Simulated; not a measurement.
# Pb on Cu(110), ontop start, 2x2 cell: work function, bands and core levels, part 3 of 4

What would XPS and UPS show for Pb on Cu(110), ontop start, 2x2 cell? Spin–orbit coupling is left out of the bands throughout.

DFT, PBE, plane-wave PAW, scalar-relativistic; PAW set soft_1.

So far, work function, upper face (eV): step 2 (the clean face) 4.39; step 3 (relaxing the atoms) 4.06.

### 4. Bands by layer (continued)

Peaks of A(k,E) at the labelled points: for each region the eleven nearest the zero at most, each over 6 % of that point's highest, less those above the energy where the solved bands run out; weight and spread sum the levels within three half widths or 0.3 eV, so near peaks share levels. Peaks of the spectral function, the first 40 of 176 rows:

```csv
point,weight on,E (eV),A (1/eV),weight near the peak,rms spread of levels (eV)
X,total,-5.08,3.587,0.954,0
X,total,-4.74,3.723,1.991,0.124
X,total,-4.5,4.111,2.024,0.128
X,total,-3.42,6.833,2.243,0.078
X,total,-2.86,15.6,6.442,0.091
X,total,-2.36,10.9,5.268,0.134
X,total,-2.12,9.809,5.356,0.154
X,total,-1.6,14.72,7.779,0.118
X,total,-1.5,14.29,8.192,0.141
X,total,-0.44,4.88,1.701,0.047
X,total,1.34,3.217,0.981,0.005
X,top,-4.76,0.187,0.062,0.046
X,top,-2.88,0.161,0.07,0.095
X,top,-2.34,0.119,0.056,0.164
X,top,-1.68,0.182,0.086,0.113
X,top,-1.1,0.158,0.057,0.08
X,top,-0.38,1.207,0.39,0.026
X,top,0.26,0.097,0.017,0.013
X,top,0.68,0.203,0.059,0.009
X,top,1.34,0.098,0.028,0.018
X,top,2.3,0.088,0.025,0.039
X,top,3.16,0.264,0.101,0.062
X,middle,-6.02,1.602,0.748,0.088
X,middle,-5.88,1.479,0.748,0.088
X,middle,-5.08,1.072,0.294,0
X,middle,-4.74,0.813,0.351,0.12
X,middle,-4.5,0.659,0.362,0.13
X,middle,-3.42,2.231,0.732,0.074
X,middle,-2.86,4.824,2.124,0.094
X,middle,-2.38,2.442,1.08,0.131
X,middle,-2.1,2.038,1.123,0.158
X,middle,-1.62,3.978,1.685,0.097
X,middle,-0.42,0.862,0.301,0.055
X,bottom,-6.02,0.655,0.32,0.088
X,bottom,-5.86,0.707,0.32,0.088
X,bottom,-5.08,0.98,0.268,0
X,bottom,-4.5,2.22,0.735,0.075
X,bottom,-3.44,1.384,0.419,0.054
X,bottom,-2.86,4.104,1.544,0.079
X,bottom,-2.36,3.726,1.882,0.133
```

The DOS has structure finer than the step of the table below, so its rows give means over 1 eV, whole bins alone (the curve runs from -18.7 to 4.38 eV). Peaks (eV: height): total -16.7: 35.0, -2.7: 81.3, -1.6: 100; Cu 3d -2.7: 78.0, -1.6: 98.3; Cu 4s -6.0: 3.57, -5.5: 3.82, -4.4: 4.39, 1.0: 3.65; Cu 4p* 1.4: 3.09, 2.3: 4.16, 3.4: 6.25; Pb 6p -2.4: 0.616, -0.4: 1.18, 0.1: 1.39, 3.3: 0.766.

* holds the states left over by the projection beside any projected weight of its own. The DOS by E, zero at the Fermi level; means over each step; values in states/eV/cell:

```csv
E (eV),total,Cu 3d,Cu 4s,Cu 4p*,Pb 6p,Pb 6s,Pb 5d
-18,0,0,0,0,0,0,0
-17,9.68,0.0125,0.0121,3.2e-4,3.1e-4,4.9e-5,9.66
-16,0.316,4.1e-4,3.5e-4,8.6e-6,7.3e-6,0,0.316
-15,0,0,0,0,0,0,0
-14,0,0,0,0,0,0,0
-13,0,0,0,0,0,0,0
-12,0,0,0,0,0,0,0
-11,0,0,0,0,0,0,0
-10,0,0,1.0e-5,0,0,8.1e-6,0
-9,1.92,0.0549,0.682,0.0115,0.0249,1.15,0.00100
-8,1.60,0.0399,1.26,0.0170,0.00187,0.281,2.0e-4
-7,1.86,0.113,1.65,0.0322,0.00418,0.0617,3.7e-4
-6,4.12,0.725,3.14,0.107,0.0318,0.121,0.00106
-5,9.46,5.55,3.58,0.200,0.0796,0.0479,0.00225
-4,34.5,30.9,2.85,0.475,0.194,0.0679,0.00502
-3,65.1,62.3,1.56,0.801,0.361,0.0747,0.00628
-2,83.0,80.6,1.43,0.457,0.474,0.0600,0.00440
-1,18.8,14.8,2.84,0.473,0.690,0.0308,7.7e-4
0,7.57,2.03,2.90,1.50,1.14,0.00581,4.6e-4
1,7.33,1.03,3.01,2.39,0.892,0.00999,5.9e-4
2,6.69,0.533,2.57,3.04,0.532,0.0152,5.2e-4
3,6.92,0.305,1.83,4.28,0.479,0.0239,4.9e-4
```

Simulated valence spectra by photon energy, shown to 13 eV, since a deeper line would dwarf them at some energies; the 100 % can be that line's tail at the edge; this run's widths, added to any smearing of the DOS itself: Gaussian 0.15 eV, Lorentzian 0.2 eV. The intensity by binding energy, zero at the Fermi level; values in % of the maximum within 13 eV:

```csv
binding energy (eV),21.2 eV,60 eV,1486.7 eV,5950 eV
-1,0.789,0.752,0.790,1.26
0,4.22,3.08,3.89,13.9
1,15.8,14.1,15.9,32.7
2,96.6,96.8,96.1,97.5
3,75.3,75.4,75.2,78.0
4,40.3,40.1,41.0,50.9
5,7.55,7.39,8.79,23.8
6,2.05,1.91,3.27,18.2
7,0.782,0.734,1.48,9.83
8,0.698,0.482,1.40,13.0
9,1.21,0.469,1.81,22.3
10,0.182,0.214,0.254,1.20
11,0.127,0.194,0.203,0.857
12,-,0.203,0.202,0.951
```

Maxima picked by a test of local sharpness, so broad peaks and shoulders can be missing; peaks within 0.45 eV of a curve's cut are left out. Valence peaks, by row:

```csv
photon energy (eV),binding energy (eV),height (% of the maximum within 13 eV),main shell,its share (%)
21.2,2.7,86.83,Cu 3d,98.57
21.2,1.75,100,Cu 3d,98.98
60,16.75,140.3,Pb 5d,99.94
60,2.7,87.05,Cu 3d,99.77
60,1.8,100,Cu 3d,99.85
1487,16.75,126.6,Pb 5d,99.93
1487,2.7,86.47,Cu 3d,98.62
1487,1.75,100,Cu 3d,99.05
5950,16.75,927.3,Pb 5d,99.98
5950,8.75,33.03,Pb 6s,81.92
5950,8.05,13.21,Cu 4s,51.67
5950,6.05,18.28,Cu 4s,78.27
5950,2.7,89.86,Cu 3d,85.14
5950,1.75,100,Cu 3d,89.07
```

The planar mean, electrostatic potential oscillates, so the rows of the table below give means over windows of 1.28 Å about each position, cut where the curve ends. Its maxima inside the range that stand out by 2 % of the span (Å: eV): 8.1: -7.35, 9.4: -7.59, 10.7: -7.25, 12.0: -8.74. Its minima: 7.5: -10.9, 8.8: -11.4, 10.1: -11.5, 11.4: -11.5, 12.5: -11.3.

From the Fermi level. The planar mean, electrostatic potential by z; means over each step:

z (Å), planar mean, electrostatic potential (eV) and a bar from the least value:
```
     0.64        4.3 ##############################
     1.92        4.3 ##############################
     3.20        4.3 ##############################
     4.48        4.3 ##############################
     5.76        3.9 #############################
     7.04       -4.8 ###########
     8.32       -9.4 #
     9.60       -9.5 #
    10.88       -9.3 #
    12.16      -10.0 
    13.44       -2.9 ###############
    14.72        0.9 #######################
    16.00        3.8 #############################
    17.28        4.0 #############################
    18.56        4.0 #############################
    19.84        4.0 #############################
    21.12        4.1 ##############################
    22.40        4.2 ##############################
```

Shapes are the site's partial DOS without matrix elements, which overweights lines from ligand s bands. Table of intensity, Cu L-alpha by emission energy less the core level's binding energy, zero at the Fermi level; read off at these points:

```csv
emission energy less the core level's binding energy (eV),"intensity, Cu L-alpha (% of the unpolarised maximum)"
-18.50,0.113
-18.00,0.122
-17.50,0.133
-17.00,0.150
-16.50,0.160
-16.00,0.165
-15.50,0.174
-15.00,0.188
-14.50,0.204
-14.00,0.223
-13.50,0.245
-13.00,0.269
-12.50,0.299
-12.00,0.333
-11.50,0.373
-11.00,0.422
-10.50,0.482
-10.00,0.559
-9.50,0.666
-9.00,0.817
-8.50,0.983
-8.00,1.19
-7.50,1.51
-7.00,2.02
-6.50,2.92
-6.00,4.56
-5.50,7.89
-5.00,15.4
-4.50,29.5
-4.00,47.8
-3.50,66.9
-3.00,85.3
-2.50,97.0
-2.12,99.9
-2.00,98.7
-1.50,75.4
-1.00,36.9
-0.50,15.7
0.00,7.86
0.50,4.36
1.00,2.78
```

Window up to 4.4 eV. Shell moments, by row:

```csv
element,shell,occupied states an atom,centre of occupied part (eV),rms width of occupied part (eV),centre up to the window's top (eV),rms width up to the window's top (eV)
Pb,6s,1.896,-7.607,2.1,-7.269,2.765
Pb,6p,2.406,-1.826,1.602,0.1607,2.312
Pb,5d,9.994,-16.71,0.6233,-16.7,0.6858
Cu,4s,1.023,-4.228,2.445,-2.114,3.625
Cu,4p*,0.1552,-2.52,1.761,1.814,2.357
Cu,3d,9.808,-2.628,0.9661,-2.569,1.082
```

Recipe: projected DOS times atomic cross section and asymmetry factor (unpolarised light, 54.7° from the beam), occupied states only, Fermi edge at 300 K, a Lorentzian width of 0.2 eV growing by 0 eV per eV of binding energy, and a resolution of 0.15 eV. Each atom is damped by exp[−depth/(λ cos θ)], θ = 0° from the normal, λ from the universal curve. Curves are cut 10 eV under the photon energy, above any shell that the free atom's threshold puts out of reach, or at the lower edge of the window: 11.2 eV at 21.2 eV, 18.8 eV at 60 eV, 18.8 eV at 1486.7 eV and 18.8 eV at 5950 eV. A star in tables and legends marks shells that hold the states left over by the projection (1.2 % of the filled ones), a stand-in for orbitals that the files don't project on. Matrix elements of the solid and inelastic losses aren't modelled, nor non-dipole terms, which matter above 3 keV.

How the area divides among the shells (%):

```csv
shell,21.2 eV,60 eV,1486.7 eV,5950 eV
Pb 6s,0.5,0.0,0.5,3.3
Pb 6p,2.2,0.1,0.4,2.2
Pb 5d,0.0,23.7,21.3,58.4
Cu 4s,0.3,0.2,2.8,10.8
Cu 3d,96.8,75.9,74.9,25.1
```

Regions along c: top from 13.4 to 18.2 Å, middle from 10.1 to 11.6 Å, bottom from 3.5 to 8.8 Å. The top region begins above the slab's first layer, so it holds the added atoms alone, and the space between regions isn't listed.

The largest force component on a free atom is 0.032 eV/Å, a little over the usual target of 0.03 eV/Å. At the Fermi level the DOS is 8.50 states/eV a cell.

### 5. A slab without images along the normal

Cutting the Coulomb interaction along the normal removes the images by another route.

File input.yaml:

```yaml
crystal:
  lattice:
    - [7.26, 0.0, 0.0]
    - [0.0, 5.1335952314, 0.0]
    - [0.0, 0.0, 22.7835952314]
  atoms:
    - { symbol: Pb, position: [0.2503013251, 0.0, 0.6226731258] }
    - { symbol: Cu, position: [-0.029725415, 0.0, 0.551256128] }
    - { symbol: Cu, position: [0.5299657934, 0.0, 0.5512472266] }
    - { symbol: Cu, position: [0.0004428011, 0.5, 0.5537053609] }
    - { symbol: Cu, position: [0.4996641924, 0.5, 0.5536841504] }
    - { symbol: Cu, position: [0.2500102854, 0.2484258182, 0.5014242898] }
    - { symbol: Cu, position: [0.7500674379, 0.2589020023, 0.4969267061] }
    - { symbol: Cu, position: [0.2500102854, 0.7515741818, 0.5014242898] }
    - { symbol: Cu, position: [0.7500674379, 0.7410979977, 0.4969267061] }
    - { symbol: Cu, position: [0.0, 0.0, 0.441844121] }
    - { symbol: Cu, position: [0.5, 0.0, 0.441844121] }
    - { symbol: Cu, position: [0.0, 0.5, 0.441844121] }
    - { symbol: Cu, position: [0.5, 0.5, 0.441844121] }
    - { symbol: Cu, position: [0.25, 0.25, 0.38551417] }
    - { symbol: Cu, position: [0.75, 0.25, 0.38551417] }
    - { symbol: Cu, position: [0.25, 0.75, 0.38551417] }
    - { symbol: Cu, position: [0.75, 0.75, 0.38551417] }
    - { symbol: Cu, position: [0.0, 0.0, 0.329184219] }
    - { symbol: Cu, position: [0.5, 0.0, 0.329184219] }
    - { symbol: Cu, position: [0.0, 0.5, 0.329184219] }
    - { symbol: Cu, position: [0.5, 0.5, 0.329184219] }
  periodic: [true, true, false]
kpoints:
  mp_grid: { grid: [6, 8, 1] }
scf:
  occupations: { method: fermi_dirac, width: 0.05 }
  n_extra_bands: 20
hamiltonian:
  xc: pbe
  pseudopotentials: { kind: paw, paw: { folder: soft_1 } }
output:
  forces: true
  write_potential: true
  volumetric_format: []
  dos:
    projected:
      site_lists:
        adsorbate: [0]
        layer_1: [1, 2, 3, 4]
        layer_2: [5, 6, 7, 8]
        layer_3: [9, 10, 11, 12]
        other_layers: [13, 14, 15, 16, 17, 18, 19, 20]
    de: 0.05
    e_range: [-30, 12]
    method: { smearing: { sigma: 0.15, scheme: gaussian } }
```

Run with:

```
dft run input.yaml --threads 8 --pin off --max-ram 40960MiB --backend cuda --events-out ev --progress --plain --runs-dir out
```

Numbers of over 12 decimals in the logs are rounded to 6 here.

The log of the run:

```text
Warning: crystal.periodic: the lattice vector that does not repeat stood 0.000° off the slab's normal, 22.784 Å along it as the deck builds it. The run solves the slab on a vector along the normal, 37.173 Å long, with every atom where it was (on the deck's vector they left 16.10 Å outside them, and the widest stretch free of ions among them is 1.57 Å). A fractional position that the run reports is one of the run's ce [...]
[...]
SCF 1 converged in 14 iterations: F = -144405.622879 eV  dr2 = 9.54e-8
[...]
SCF converged after 14 iterations
[...]
the weakly bound empty levels are not read free of the cell's end (no_gap_told)
```

Wall time 5.8 s (1 × NVIDIA GB200 with 8 threads of Arm Neoverse V2, shared host); peak memory 2.1 GiB; 23 s of CPU time.

This step gave:

```
Fermi energy : -4.174 eV
```

The DOS has structure finer than the step of the table below, so its rows give means over 1 eV, whole bins alone (the curve runs from -18.7 to 4.28 eV). Peaks (eV: height): total -16.7: 35.0, -2.7: 81.3, -1.6: 100; Cu 3d -2.7: 78.0, -1.6: 98.3; Cu 4s -6.0: 3.57, -5.5: 3.82, -4.4: 4.39, 1.0: 3.65; Cu 4p* 1.4: 3.09, 2.3: 4.16, 3.4: 6.25; Pb 6p -2.4: 0.616, -0.4: 1.18, 0.1: 1.39, 3.3: 0.765.

* holds the states left over by the projection beside any projected weight of its own. The DOS by E, zero at the Fermi level; means over each step; values in states/eV/cell:

```csv
E (eV),total,Cu 3d,Cu 4s,Cu 4p*,Pb 6p,Pb 6s,Pb 5d
-18,0,0,0,0,0,0,0
-17,9.68,0.0125,0.0121,3.2e-4,3.1e-4,4.9e-5,9.66
-16,0.316,4.1e-4,3.5e-4,8.6e-6,7.3e-6,0,0.315
-15,0,0,0,0,0,0,0
-14,0,0,0,0,0,0,0
-13,0,0,0,0,0,0,0
-12,0,0,0,0,0,0,0
-11,0,0,0,0,0,0,0
-10,0,0,1.0e-5,0,0,8.1e-6,0
-9,1.92,0.0549,0.682,0.0115,0.0249,1.15,0.00100
-8,1.60,0.0399,1.26,0.0170,0.00187,0.280,2.0e-4
-7,1.86,0.113,1.65,0.0322,0.00418,0.0616,3.7e-4
-6,4.12,0.725,3.14,0.107,0.0318,0.121,0.00106
-5,9.46,5.55,3.58,0.200,0.0796,0.0479,0.00225
-4,34.5,30.9,2.85,0.475,0.194,0.0679,0.00502
-3,65.1,62.3,1.56,0.801,0.361,0.0747,0.00628
-2,83.0,80.6,1.43,0.457,0.474,0.0600,0.00441
-1,18.8,14.8,2.84,0.473,0.690,0.0308,7.7e-4
0,7.57,2.03,2.90,1.50,1.14,0.00581,4.6e-4
1,7.33,1.03,3.01,2.39,0.892,0.00999,5.9e-4
2,6.69,0.533,2.57,3.04,0.532,0.0152,5.2e-4
3,6.92,0.305,1.83,4.28,0.479,0.0239,4.9e-4
```

The planar mean, electrostatic potential oscillates, so the rows of the table below give means over windows of 1.34 Å about each position, cut where the curve ends. Its maxima inside the range that stand out by 2 % of the span (Å: eV): 8.2: -7.38, 9.4: -7.65, 10.7: -7.21, 12.0: -8.80. Its minima: 7.6: -10.8, 8.8: -11.5, 10.1: -11.5, 11.4: -11.4, 12.5: -11.2.

From the Fermi level. Table of planar mean, electrostatic potential by z; means over each step:

```csv
z (Å),"planar mean, electrostatic potential (eV)"
0.67,4.30
2.01,4.30
3.35,4.30
4.69,4.27
6.03,3.34
7.37,-7.38
8.71,-9.38
10.05,-9.40
11.39,-9.66
12.73,-8.09
14.07,-0.530
15.41,2.98
16.75,4.01
18.09,4.04
19.43,4.05
20.77,4.05
22.11,4.05
23.45,4.05
24.79,4.05
26.13,4.05
27.47,4.05
28.81,4.08
30.15,4.28
31.49,4.30
32.83,4.30
34.17,4.30
35.51,4.30
36.85,4.30
```

The two runs compared:

```csv
quantity,this run,base run,difference
"work function, upper face (eV)",4.0454,4.0448,6.0e-4
"work function, lower face (eV)",4.3018,4.3023,-5.0e-4
DOS at the Fermi level (states/eV/cell),8.4993,8.4991,2.0e-4
```

The work function move by 0.00 eV at most against the base run, so this change doesn't matter for them.

### 6. Z+1 stand-in on atom 2

System of this step: ZnCu19Pb. The cell holds 21 atoms: 1 Pb, 1 Zn and 19 Cu. Cell: a = 7.260 Å, b = 5.134 Å, c = 22.784 Å, α = 90.0°, β = 90.0°, γ = 90.0°. It derives from Cu. Regions: ad, 1 atom (1 Pb); L1, 4 atoms (1 Zn and 3 Cu); L2, 4 atoms (4 Cu); L3, 4 atoms (4 Cu); rest, 8 atoms (8 Cu). Vacuum lies along c.

An atom with a screened core hole acts much like the next element, so total energies with that element on different sites give core-level shifts.

Edit input.yaml of step 5 so:

```diff
@@ -7,3 +7,3 @@
     - { symbol: Pb, position: [0.2503013251, 0.0, 0.6226731258] }
-    - { symbol: Cu, position: [-0.029725415, 0.0, 0.551256128] }
+    - { symbol: Zn, position: [-0.029725415, 0.0, 0.551256128] }
     - { symbol: Cu, position: [0.5299657934, 0.0, 0.5512472266] }
@@ -27,3 +27,2 @@
     - { symbol: Cu, position: [0.5, 0.5, 0.329184219] }
-  periodic: [true, true, false]
 kpoints:
@@ -32,3 +31,3 @@
   occupations: { method: fermi_dirac, width: 0.05 }
-  n_extra_bands: 20
+  n_extra_bands: 18
 hamiltonian:
@@ -40,12 +39,4 @@
   volumetric_format: []
-  dos:
-    projected:
-      site_lists:
-        adsorbate: [0]
-        layer_1: [1, 2, 3, 4]
-        layer_2: [5, 6, 7, 8]
-        layer_3: [9, 10, 11, 12]
-        other_layers: [13, 14, 15, 16, 17, 18, 19, 20]
-    de: 0.05
-    e_range: [-30, 12]
-    method: { smearing: { sigma: 0.15, scheme: gaussian } }
+efield:
+  axis: 3
+  dipole_correction: true
```

The log of the run:

```text
[...]
Crystal: 21 atoms, lattice volume = 849.142 Å³
Basis set: ecut = 420 eV, 16621 PW (Γ), exchange–correlation on 100×72×320 points (8 copies of the dense FFT grid, shifted against one another)
Bands: 212, of which v1, the nominal top of the filled ones, is band 194 counted from 1 (193 counted from 0)
Symmetry: 2 space group operations
[...]
k-points: 20 of 48 (time reversal used)
[...]
SCF iter   1: F=—  HF=-141115.142320 eV  |F-HF|=—  |Δ(HF+E_count)|=         —  Δρ=1.30e-1  dr2=8.87e1  ethr=3.10e-3  p=0.000 e·Å  D=2.69e-6 V/Å  ΔV_dip=-0.00 eV  dr2_dipole=3.07e-1  V_vac-E_F(+/−)=4.38/4.38 eV  ⟨swp⟩=7.9  Hψ=19577  notcnv=0  defer=15
[...]
SCF iter   5: F=—  HF=-141099.823757 eV  |F-HF|=—  |Δ(HF+E_count)|=   2.41e-1  Δρ=2.69e-3  dr2=5.27e-2  ethr=3.68e-4  p=0.039 e·Å  D=8.26e-3 V/Å  ΔV_dip=-0.19 eV  dr2_dipole=1.69e-3  V_vac-E_F(+/−)=4.20/4.39 eV  ⟨swp⟩=2.2  Hψ=8154  notcnv=0  defer=137
[...]
SCF 1 converged in 15 iterations: F = -141099.843381 eV  dr2 = 6.95e-8
[...]
SCF converged after 15 iterations
[...]
```

It took 6.2 s on 1 × NVIDIA GB200 with 8 threads; peak memory 1.7 GiB; 17 s of CPU time.

This step gave:

```
free energy             : -141099.8434 eV
energy at zero smearing : -141099.8104 eV
smearing term TS        : 0.06595 eV
Fermi energy            : 2.062 eV
```

### 7. Z+1 stand-in on atom 5

System of this step: ZnCu19Pb. The cell holds 21 atoms: 1 Pb, 19 Cu and 1 Zn. Cell: a = 7.260 Å, b = 5.134 Å, c = 22.784 Å, α = 90.0°, β = 90.0°, γ = 90.0°. It derives from Cu. Regions: ad, 1 atom (1 Pb); L1, 4 atoms (3 Cu and 1 Zn); L2, 4 atoms (4 Cu); L3, 4 atoms (4 Cu); rest, 8 atoms (8 Cu). Vacuum lies along c.

The same swap on atom 5.

Edit input.yaml of step 6 so:

```diff
@@ -7,6 +7,6 @@
     - { symbol: Pb, position: [0.2503013251, 0.0, 0.6226731258] }
-    - { symbol: Zn, position: [-0.029725415, 0.0, 0.551256128] }
+    - { symbol: Cu, position: [-0.029725415, 0.0, 0.551256128] }
     - { symbol: Cu, position: [0.5299657934, 0.0, 0.5512472266] }
     - { symbol: Cu, position: [0.0004428011, 0.5, 0.5537053609] }
-    - { symbol: Cu, position: [0.4996641924, 0.5, 0.5536841504] }
+    - { symbol: Zn, position: [0.4996641924, 0.5, 0.5536841504] }
     - { symbol: Cu, position: [0.2500102854, 0.2484258182, 0.5014242898] }
```

The log of the run:

```text
[...]
Crystal: 21 atoms, lattice volume = 849.142 Å³
Basis set: ecut = 420 eV, 16621 PW (Γ), exchange–correlation on 100×72×320 points (8 copies of the dense FFT grid, shifted against one another)
Bands: 212, of which v1, the nominal top of the filled ones, is band 194 counted from 1 (193 counted from 0)
Symmetry: 2 space group operations
[...]
k-points: 20 of 48 (time reversal used)
[...]
SCF iter   1: F=—  HF=-141115.352548 eV  |F-HF|=—  |Δ(HF+E_count)|=         —  Δρ=1.30e-1  dr2=8.87e1  ethr=3.10e-3  p=0.000 e·Å  D=3.47e-6 V/Å  ΔV_dip=-0.00 eV  dr2_dipole=3.20e-1  V_vac-E_F(+/−)=4.37/4.37 eV  ⟨swp⟩=7.8  Hψ=19314  notcnv=0  defer=15
[...]
SCF iter   5: F=—  HF=-141099.972041 eV  |F-HF|=—  |Δ(HF+E_count)|=   1.98e-1  Δρ=3.33e-3  dr2=8.54e-2  ethr=2.85e-4  p=0.039 e·Å  D=8.27e-3 V/Å  ΔV_dip=-0.19 eV  dr2_dipole=3.87e-3  V_vac-E_F(+/−)=4.19/4.38 eV  ⟨swp⟩=2.0  Hψ=8793  notcnv=0  defer=128
[...]
SCF 1 converged in 15 iterations: F = -141099.988859 eV  dr2 = 4.19e-8
[...]
SCF converged after 15 iterations
[...]
```

The job ended after 4.8 s (1 × NVIDIA GB200 with 8 threads; peak memory 1.7 GiB).

This step gave:

```
free energy             : -141099.9889 eV
energy at zero smearing : -141099.9532 eV
smearing term TS        : 0.07137 eV
Fermi energy            : 2.072 eV
```

(Part 3 of 4 ends here.)

[Logs are printed without paths, hosts, clocks, repeated set-up lines and the standing remarks that a program may print on its own settings, such as how far it seeks lower states.]

[Hosts, paths, dates, database ids (printed as entryN), source tags and the programs' standing remarks are cut or masked in the printed files.]

[Maps of the electrostatic potential energy from the program leave out the sawtooth potential of an applied field or a dipole correction, so their vacuum need not be flat; work functions include it.]
